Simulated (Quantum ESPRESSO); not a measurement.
# puckered GeS, 1 layer, stepped through strain along the second axis, part 5 of 7

Wanted: a table for puckered GeS, 1 layer against strain along the second axis, and what can be fitted to it.

Quantum ESPRESSO 7.5; plane-wave DFT, PBE, GBRV ultrasoft pseudopotentials.

So far. Step 3 (Relaxation with pw.x, -4 %): The relaxation lowers the energy by 1 meV an atom. Step 6 (Bands along a path, -4 %): Along this path the valence top lies near X and the conduction bottom near Y.

### 7. Relaxing the ions, -3 %

Input file m1.relax.in:

```
&control
  prefix = 'm1.relax'
  outdir = './out'
  pseudo_dir = './pseudo'
  nstep = 40
  forc_conv_thr = 0.0003
  calculation = 'relax'
  tstress = .true.
/
&system
  ibrav = 0
  nat = 4
  ntyp = 2
  ecutwfc = 50
  ecutrho = 250
  occupations = 'smearing'
  smearing = 'fd'
  degauss = 0.002
/
&electrons
  conv_thr = 1e-09
  mixing_beta = 0.4
  electron_maxstep = 120
  mixing_mode = 'plain'
/
&ions
/
ATOMIC_SPECIES
  Ge  72.6300  ge_pbe_v1.4.uspp.F.UPF
  S   32.0600  s_pbe_v1.4.uspp.F.UPF
CELL_PARAMETERS angstrom
  4.51461824500000 0.00000000000000 0.00000000000000
  0.00000000000000 3.53118122164000 0.00000000000000
  0.00000000000000 0.00000000000000 17.44000000000000
ATOMIC_POSITIONS crystal
  Ge  0.068135627500 0.000000000000 0.426337155400
  S   0.431864372500 0.500000000000 0.439249835700
  S   0.931864372500 0.000000000000 0.560750164300
  Ge  0.568135627500 0.500000000000 0.573662844600
K_POINTS automatic
  8 8 1 0 0 0
```

Launch:

```sh
$ OMP_NUM_THREADS=1 mpirun -n 4 pw.x -nk 4 -in m1.relax.in > m1.relax.out
```

The log of the run:

```text
[banner, memory and clock lines left out]
Program PWSCF v.7.5 starts
[...]
Message from routine setup:
[...]
number of electrons       =        40.00
     number of Kohn-Sham states=           24
     kinetic-energy cutoff     =      50.0000  Ry
     charge density cutoff     =     250.0000  Ry
[...]
number of k points=    25  Fermi-Dirac smearing, width (Ry)=  0.0020
[...]
Dense  grid:   125283 G-vectors     FFT dimensions: (  48,  36, 180)
[...]
negative rho (up, down):  1.745E-04 0.000E+00
     Starting wfcs are   26 randomized atomic wfcs
[...]
negative rho (up, down):  2.265E-04 0.000E+00
[...]
estimated scf accuracy    <       0.13609681 Ry
[...]
negative rho (up, down):  2.687E-04 0.000E+00
[...]
estimated scf accuracy    <       0.01474836 Ry
[...]
negative rho (up, down):  3.197E-04 0.000E+00
[...]
estimated scf accuracy    <       0.00406012 Ry
[...]
negative rho (up, down):  3.401E-04 0.000E+00
[...]
estimated scf accuracy    <       0.00020517 Ry
[...]
negative rho (up, down):  3.477E-04 0.000E+00
[...]
estimated scf accuracy    <       0.00003082 Ry
[...]
negative rho (up, down):  3.528E-04 0.000E+00
[...]
estimated scf accuracy    <       0.00000291 Ry
[...]
negative rho (up, down):  3.556E-04 0.000E+00
[...]
estimated scf accuracy    <       0.00000069 Ry
[...]
negative rho (up, down):  3.573E-04 0.000E+00
[...]
estimated scf accuracy    <       0.00000043 Ry
[...]
negative rho (up, down):  3.584E-04 0.000E+00
[...]
estimated scf accuracy    <       0.00000003 Ry
[...]
negative rho (up, down):  3.590E-04 0.000E+00
[...]
estimated scf accuracy    <          2.7E-09 Ry
[...]
negative rho (up, down):  3.595E-04 0.000E+00
[...]
estimated scf accuracy    <          1.2E-09 Ry
[...]
negative rho (up, down):  3.601E-04 0.000E+00
[...]
the Fermi energy is    -0.5710 ev
!    total energy              =    -475.56469895 Ry
     estimated scf accuracy    <          8.4E-11 Ry
     smearing contrib. (-TS)   =      -0.00000000 Ry
     internal energy E=F+TS    =    -475.56469895 Ry
[...]
one-electron contribution =   -1349.04621495 Ry
     hartree contribution      =     693.84482160 Ry
     xc contribution           =    -133.32705095 Ry
     ewald contribution        =     312.96374535 Ry
     convergence has been achieved in  12 iterations
     negative rho (up, down):  3.601E-04 0.000E+00
[...]
Total force =     0.009419     Total SCF correction =     0.000036
[...]
negative rho (up, down):  3.601E-04 0.000E+00
[...]
negative rho (up, down):  3.587E-04 0.000E+00
[...]
negative rho (up, down):  3.592E-04 0.000E+00
[...]
estimated scf accuracy    <       0.00000529 Ry
[...]
negative rho (up, down):  3.595E-04 0.000E+00
[...]
estimated scf accuracy    <       0.00000068 Ry
[...]
negative rho (up, down):  3.599E-04 0.000E+00
[...]
estimated scf accuracy    <       0.00000015 Ry
[...]
negative rho (up, down):  3.600E-04 0.000E+00
[...]
estimated scf accuracy    <       0.00000001 Ry
[...]
negative rho (up, down):  3.601E-04 0.000E+00
[...]
estimated scf accuracy    <          2.0E-09 Ry
[...]
negative rho (up, down):  3.601E-04 0.000E+00
[...]
the Fermi energy is    -0.5679 ev
!    total energy              =    -475.56477658 Ry
     estimated scf accuracy    <          1.5E-10 Ry
     smearing contrib. (-TS)   =      -0.00000000 Ry
     internal energy E=F+TS    =    -475.56477658 Ry
[...]
one-electron contribution =   -1348.14597410 Ry
     hartree contribution      =     693.39936779 Ry
     xc contribution           =    -133.32322419 Ry
     ewald contribution        =     312.50505392 Ry
     convergence has been achieved in   6 iterations
     negative rho (up, down):  3.601E-04 0.000E+00
[...]
Total force =     0.007033     Total SCF correction =     0.000058
[...]
negative rho (up, down):  3.601E-04 0.000E+00
[...]
negative rho (up, down):  3.584E-04 0.000E+00
[...]
negative rho (up, down):  3.591E-04 0.000E+00
[...]
estimated scf accuracy    <       0.00000642 Ry
[...]
negative rho (up, down):  3.594E-04 0.000E+00
[...]
estimated scf accuracy    <       0.00000083 Ry
[...]
negative rho (up, down):  3.598E-04 0.000E+00
[...]
estimated scf accuracy    <       0.00000018 Ry
[...]
negative rho (up, down):  3.600E-04 0.000E+00
[...]
estimated scf accuracy    <       0.00000001 Ry
[...]
negative rho (up, down):  3.601E-04 0.000E+00
[...]
estimated scf accuracy    <          2.3E-09 Ry
[...]
negative rho (up, down):  3.601E-04 0.000E+00
[...]
estimated scf accuracy    <          1.9E-10 Ry
[...]
negative rho (up, down):  3.601E-04 0.000E+00
[...]
estimated scf accuracy    <          2.8E-11 Ry
[...]
negative rho (up, down):  3.601E-04 0.000E+00
[...]
estimated scf accuracy    <          3.0E-11 Ry
[...]
negative rho (up, down):  3.601E-04 0.000E+00
[...]
the Fermi energy is    -0.5642 ev
!    total energy              =    -475.56483635 Ry
     estimated scf accuracy    <          6.6E-13 Ry
     smearing contrib. (-TS)   =      -0.00000000 Ry
     internal energy E=F+TS    =    -475.56483635 Ry
[...]
one-electron contribution =   -1347.13590278 Ry
     hartree contribution      =     692.89959216 Ry
     xc contribution           =    -133.31904156 Ry
     ewald contribution        =     311.99051583 Ry
     convergence has been achieved in   9 iterations
     negative rho (up, down):  3.601E-04 0.000E+00
[...]
Total force =     0.004543     Total SCF correction =     0.000005
[...]
negative rho (up, down):  3.601E-04 0.000E+00
[...]
negative rho (up, down):  3.574E-04 0.000E+00
[...]
negative rho (up, down):  3.584E-04 0.000E+00
[...]
estimated scf accuracy    <       0.00001398 Ry
[...]
negative rho (up, down):  3.590E-04 0.000E+00
[...]
estimated scf accuracy    <       0.00000182 Ry
[...]
negative rho (up, down):  3.597E-04 0.000E+00
[...]
estimated scf accuracy    <       0.00000039 Ry
[...]
negative rho (up, down):  3.599E-04 0.000E+00
[...]
estimated scf accuracy    <       0.00000003 Ry
[...]
negative rho (up, down):  3.600E-04 0.000E+00
[...]
estimated scf accuracy    <          4.5E-09 Ry
[...]
negative rho (up, down):  3.601E-04 0.000E+00
[...]
estimated scf accuracy    <          3.9E-10 Ry
[...]
negative rho (up, down):  3.601E-04 0.000E+00
[...]
estimated scf accuracy    <          5.0E-11 Ry
[...]
negative rho (up, down):  3.601E-04 0.000E+00
[...]
estimated scf accuracy    <          3.7E-11 Ry
[...]
negative rho (up, down):  3.601E-04 0.000E+00
[...]
the Fermi energy is    -0.5585 ev
!    total energy              =    -475.56487752 Ry
     estimated scf accuracy    <          4.7E-13 Ry
     smearing contrib. (-TS)   =      -0.00000000 Ry
     internal energy E=F+TS    =    -475.56487752 Ry
[...]
one-electron contribution =   -1345.58366073 Ry
     hartree contribution      =     692.13123741 Ry
     xc contribution           =    -133.31281046 Ry
     ewald contribution        =     311.20035625 Ry
     convergence has been achieved in   9 iterations
     negative rho (up, down):  3.601E-04 0.000E+00
[...]
Total force =     0.000977     Total SCF correction =     0.000003
[...]
negative rho (up, down):  3.601E-04 0.000E+00
[...]
negative rho (up, down):  3.594E-04 0.000E+00
[...]
negative rho (up, down):  3.597E-04 0.000E+00
[...]
estimated scf accuracy    <       0.00000077 Ry
[...]
negative rho (up, down):  3.598E-04 0.000E+00
[...]
estimated scf accuracy    <       0.00000010 Ry
[...]
negative rho (up, down):  3.600E-04 0.000E+00
[...]
estimated scf accuracy    <       0.00000002 Ry
[...]
negative rho (up, down):  3.600E-04 0.000E+00
[...]
estimated scf accuracy    <          1.7E-09 Ry
[...]
negative rho (up, down):  3.600E-04 0.000E+00
[...]
estimated scf accuracy    <          2.5E-10 Ry
[...]
negative rho (up, down):  3.601E-04 0.000E+00
[...]
estimated scf accuracy    <          2.6E-11 Ry
[...]
negative rho (up, down):  3.601E-04 0.000E+00
[...]
the Fermi energy is    -0.5573 ev
!    total energy              =    -475.56487934 Ry
     estimated scf accuracy    <          2.7E-12 Ry
     smearing contrib. (-TS)   =      -0.00000000 Ry
     internal energy E=F+TS    =    -475.56487934 Ry
[...]
one-electron contribution =   -1345.16715626 Ry
     hartree contribution      =     691.92490706 Ry
     xc contribution           =    -133.31131873 Ry
     ewald contribution        =     310.98868859 Ry
     convergence has been achieved in   7 iterations
     negative rho (up, down):  3.601E-04 0.000E+00
[...]
Total force =     0.000490     Total SCF correction =     0.000010
[...]
negative rho (up, down):  3.601E-04 0.000E+00
[...]
```

Wall time 3.1 min (4 MPI ranks of Arm Neoverse V1, shared host); peak memory 0.92 GiB.

Step by step:

```
step  energy less that of the first step (eV)  largest force (eV/Å)
   1                                   0.0000                0.1381
   2                                  -0.0011                0.1037
   3                                  -0.0019                0.0681
   4                                  -0.0024                0.0166
   5                                  -0.0025                0.0079
```

The atoms that moved most (Å):

```
atom      dx     dy      dz  length
 Ge4  -0.008  0.000   0.009   0.012
 Ge1  -0.008  0.000  -0.009   0.012
  S3   0.008  0.000   0.003   0.008
  S2   0.008  0.000  -0.003   0.008
```

This step gave:

| Property | Result |
| --- | --- |
| free energy | -6470.3898 eV |
| Fermi energy | -0.5573 eV |

### 8. SCF with pw.x, -3 %

Input file m1.scf.in:

```
&control
  prefix = 'm1.scf'
  outdir = './out'
  pseudo_dir = './pseudo'
  calculation = 'scf'
  tprnfor = .true.
/
&system
  ibrav = 0
  nat = 4
  ntyp = 2
  ecutwfc = 40
  ecutrho = 200
  occupations = 'smearing'
  smearing = 'fd'
  degauss = 0.002
  nbnd = 24
/
&electrons
  conv_thr = 1e-09
  mixing_beta = 0.4
  electron_maxstep = 120
  mixing_mode = 'plain'
/
ATOMIC_SPECIES
  Ge  72.6300  ge_pbe_v1.4.uspp.F.UPF
  S   32.0600  s_pbe_v1.4.uspp.F.UPF
CELL_PARAMETERS angstrom
  4.51461824500000 0.00000000000000 0.00000000000000
  0.00000000000000 3.53118122164000 0.00000000000000
  0.00000000000000 0.00000000000000 17.44000000000000
ATOMIC_POSITIONS crystal
  Ge  0.066451989600 0.000000000000 0.425819186600
  S   0.433548010400 0.500000000000 0.439060075000
  S   0.933548010400 0.000000000000 0.560939925000
  Ge  0.566451989600 0.500000000000 0.574180813400
K_POINTS automatic
  8 8 1 0 0 0
```

Launch:

```sh
$ OMP_NUM_THREADS=1 mpirun -n 4 pw.x -nk 4 -in m1.scf.in > m1.scf.out
```

The log of the run:

```text
[banner, memory and clock lines left out]
Program PWSCF v.7.5 starts
[...]
Message from routine setup:
[...]
number of electrons       =        40.00
     number of Kohn-Sham states=           24
     kinetic-energy cutoff     =      40.0000  Ry
     charge density cutoff     =     200.0000  Ry
[...]
number of k points=    25  Fermi-Dirac smearing, width (Ry)=  0.0020
[...]
Dense  grid:    89533 G-vectors     FFT dimensions: (  40,  32, 150)
[...]
negative rho (up, down):  2.406E-04 0.000E+00
     Starting wfcs are   26 randomized atomic wfcs
[...]
negative rho (up, down):  1.139E-04 0.000E+00
[...]
estimated scf accuracy    <       0.13970662 Ry
[...]
negative rho (up, down):  4.440E-05 0.000E+00
[...]
estimated scf accuracy    <       0.01518932 Ry
[...]
negative rho (up, down):  7.598E-05 0.000E+00
[...]
estimated scf accuracy    <       0.00411019 Ry
[...]
negative rho (up, down):  6.548E-05 0.000E+00
[...]
estimated scf accuracy    <       0.00022226 Ry
[...]
negative rho (up, down):  5.554E-05 0.000E+00
[...]
estimated scf accuracy    <       0.00002864 Ry
[...]
negative rho (up, down):  5.319E-05 0.000E+00
[...]
estimated scf accuracy    <       0.00000228 Ry
[...]
negative rho (up, down):  5.455E-05 0.000E+00
[...]
estimated scf accuracy    <       0.00000062 Ry
[...]
negative rho (up, down):  5.648E-05 0.000E+00
[...]
estimated scf accuracy    <       0.00000043 Ry
[...]
negative rho (up, down):  5.803E-05 0.000E+00
[...]
estimated scf accuracy    <       0.00000003 Ry
[...]
negative rho (up, down):  5.911E-05 0.000E+00
[...]
estimated scf accuracy    <          3.2E-09 Ry
[...]
negative rho (up, down):  5.981E-05 0.000E+00
[...]
estimated scf accuracy    <          1.1E-09 Ry
[...]
negative rho (up, down):  6.094E-05 0.000E+00
[...]
the Fermi energy is    -0.5560 ev
!    total energy              =    -475.56403859 Ry
     estimated scf accuracy    <          1.2E-10 Ry
     smearing contrib. (-TS)   =      -0.00000000 Ry
     internal energy E=F+TS    =    -475.56403859 Ry
[...]
one-electron contribution =   -1345.16860446 Ry
     hartree contribution      =     691.92825825 Ry
     xc contribution           =    -133.31238107 Ry
     ewald contribution        =     310.98868869 Ry
     convergence has been achieved in  12 iterations
     negative rho (up, down):  6.094E-05 0.000E+00
[...]
Total force =     0.000513     Total SCF correction =     0.000043
[...]
```

Wall time 38 s (4 MPI ranks); peak memory 0.52 GiB.

Numbers from this step:

- free energy: -6470.3784 eV
- Fermi energy: -0.556 eV
- valence top, on the run's zero: -1.394 eV
- conduction bottom, on the run's zero: 0.1875 eV
- gap by band count: 1.581 eV

(Part 5 of 7 ends here.)

[Logs are printed without paths, hosts, clocks, repeated set-up lines and the standing remarks that a program may print on its own settings, such as how far it seeks lower states.]

[Hosts, paths, dates, database ids (printed as entryN), source tags and the programs' standing remarks are cut or masked in the printed files.]

[Maps of the electrostatic potential energy from the unnamed code leave out the sawtooth potential of an applied field or a dipole correction, so their vacuum need not be flat; planar profiles and work functions include it.]
